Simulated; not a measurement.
## SiTe2 (model cell, started as rutile), mode at Γ of 67.7i cm⁻¹, pattern of space group no. 31: energy from the parent against largest atomic shift, fitted and tested on a withheld row

System: SiTe2 (model cell, started as rutile), mode at Γ of 67.7i cm⁻¹, pattern of space group no. 31, 2 Si and 4 Te in the cell. Cell as run: a = 6.484, b = 6.484, c = 4.022 Å, angles 90.0, 90.0, 90.0°, 6 atoms. From the study “SiTe2 (model cell, started as rutile): following an unstable mode”.

Method: DFT r2SCAN, scalar-relativistic, plane waves, PAW. Settings shared by all rows: cutoff 500 eV. Each path keeps the symmetry of its pattern, so a lower phase may lie along a pattern not tried. Spin-orbit coupling is left out, which can matter for the heavy elements here. The starting cell was built on a prototype and not taken from a measurement, so the phase need not exist.

The table, with one value held back:

| largest atomic shift (Å) | energy from the parent (meV/atom) |
| --- | --- |
| 0 | 0.00 |
| 0.04 | -0.24 |
| 0.08 | -0.93 |
| 0.14 | ? |
| 0.22 | -5.52 |
| 0.32 | -7.35 |
| 0.45 | 1.94 |
| 0.6 | 43.87 |

Q: What energy from the parent should the row at largest atomic shift = 0.14 Å hold? Fit a suitable law to the other rows.

**Law.** Measured from the parent, where it is zero, the energy is expanded in even powers of the amplitude, as for a mode whose two signs are alike. In symbols, E = c2 u² + c4 u⁴ + c6 u⁶, with energy from the parent in meV/atom.

**Fit.** Least squares on 6 rows gives c2 = -159.399, c4 = 900.86 and c6 = -332.088.

| largest atomic shift (Å) | computed | fit | computed − fit |
| --- | --- | --- | --- |
| 0.04 | -0.24 | -0.253 | 0.013 |
| 0.08 | -0.93 | -0.983 | 0.053 |
| 0.22 | -5.52 | -5.642 | 0.122 |
| 0.32 | -7.35 | -7.233 | -0.117 |
| 0.45 | 1.94 | 1.905 | 0.035 |
| 0.6 | 43.87 | 43.874 | -0.004 |

The quadratic term is negative, so the parent is unstable along this mode; the fit's minimum lies at u = 0.305 Å, 7.3 meV/atom down.

**Prediction.** At largest atomic shift = 0.14 Å the law predicts -2.781 meV/atom. The computed value is -2.66 meV/atom, 0.121 above the prediction. The row lies between fitted rows, so this is an interpolation. The miss is 1.6 times the rms residual of the fit, 0.074.

Wall times in the study that this comes from, which may hold more runs than are used here (r2SCAN, SiTe2, 6 atoms, cutoff 500 eV), all on 8 threads of Arm Neoverse N1, shared host:

| run | k-mesh | runs | wall time |
| --- | --- | --- | --- |
| SCF | 4×4×6 | 1 | 6.2 s |
| cell relaxation | 4×4×6 | 1 | 23 s |
| cell relaxation | 6×6×10 | 1 | 61 s |
| cell relaxation | 6×6×12 | 1 | 68 s |
| SCF | 6×6×12 | 9 | 13 to 56 s each |
| DFPT phonons | 6×6×12 | 1 | 14 min |

[Hosts, paths, dates, database ids (printed as entryN), source tags and the programs' standing remarks are cut or masked in the printed files.]
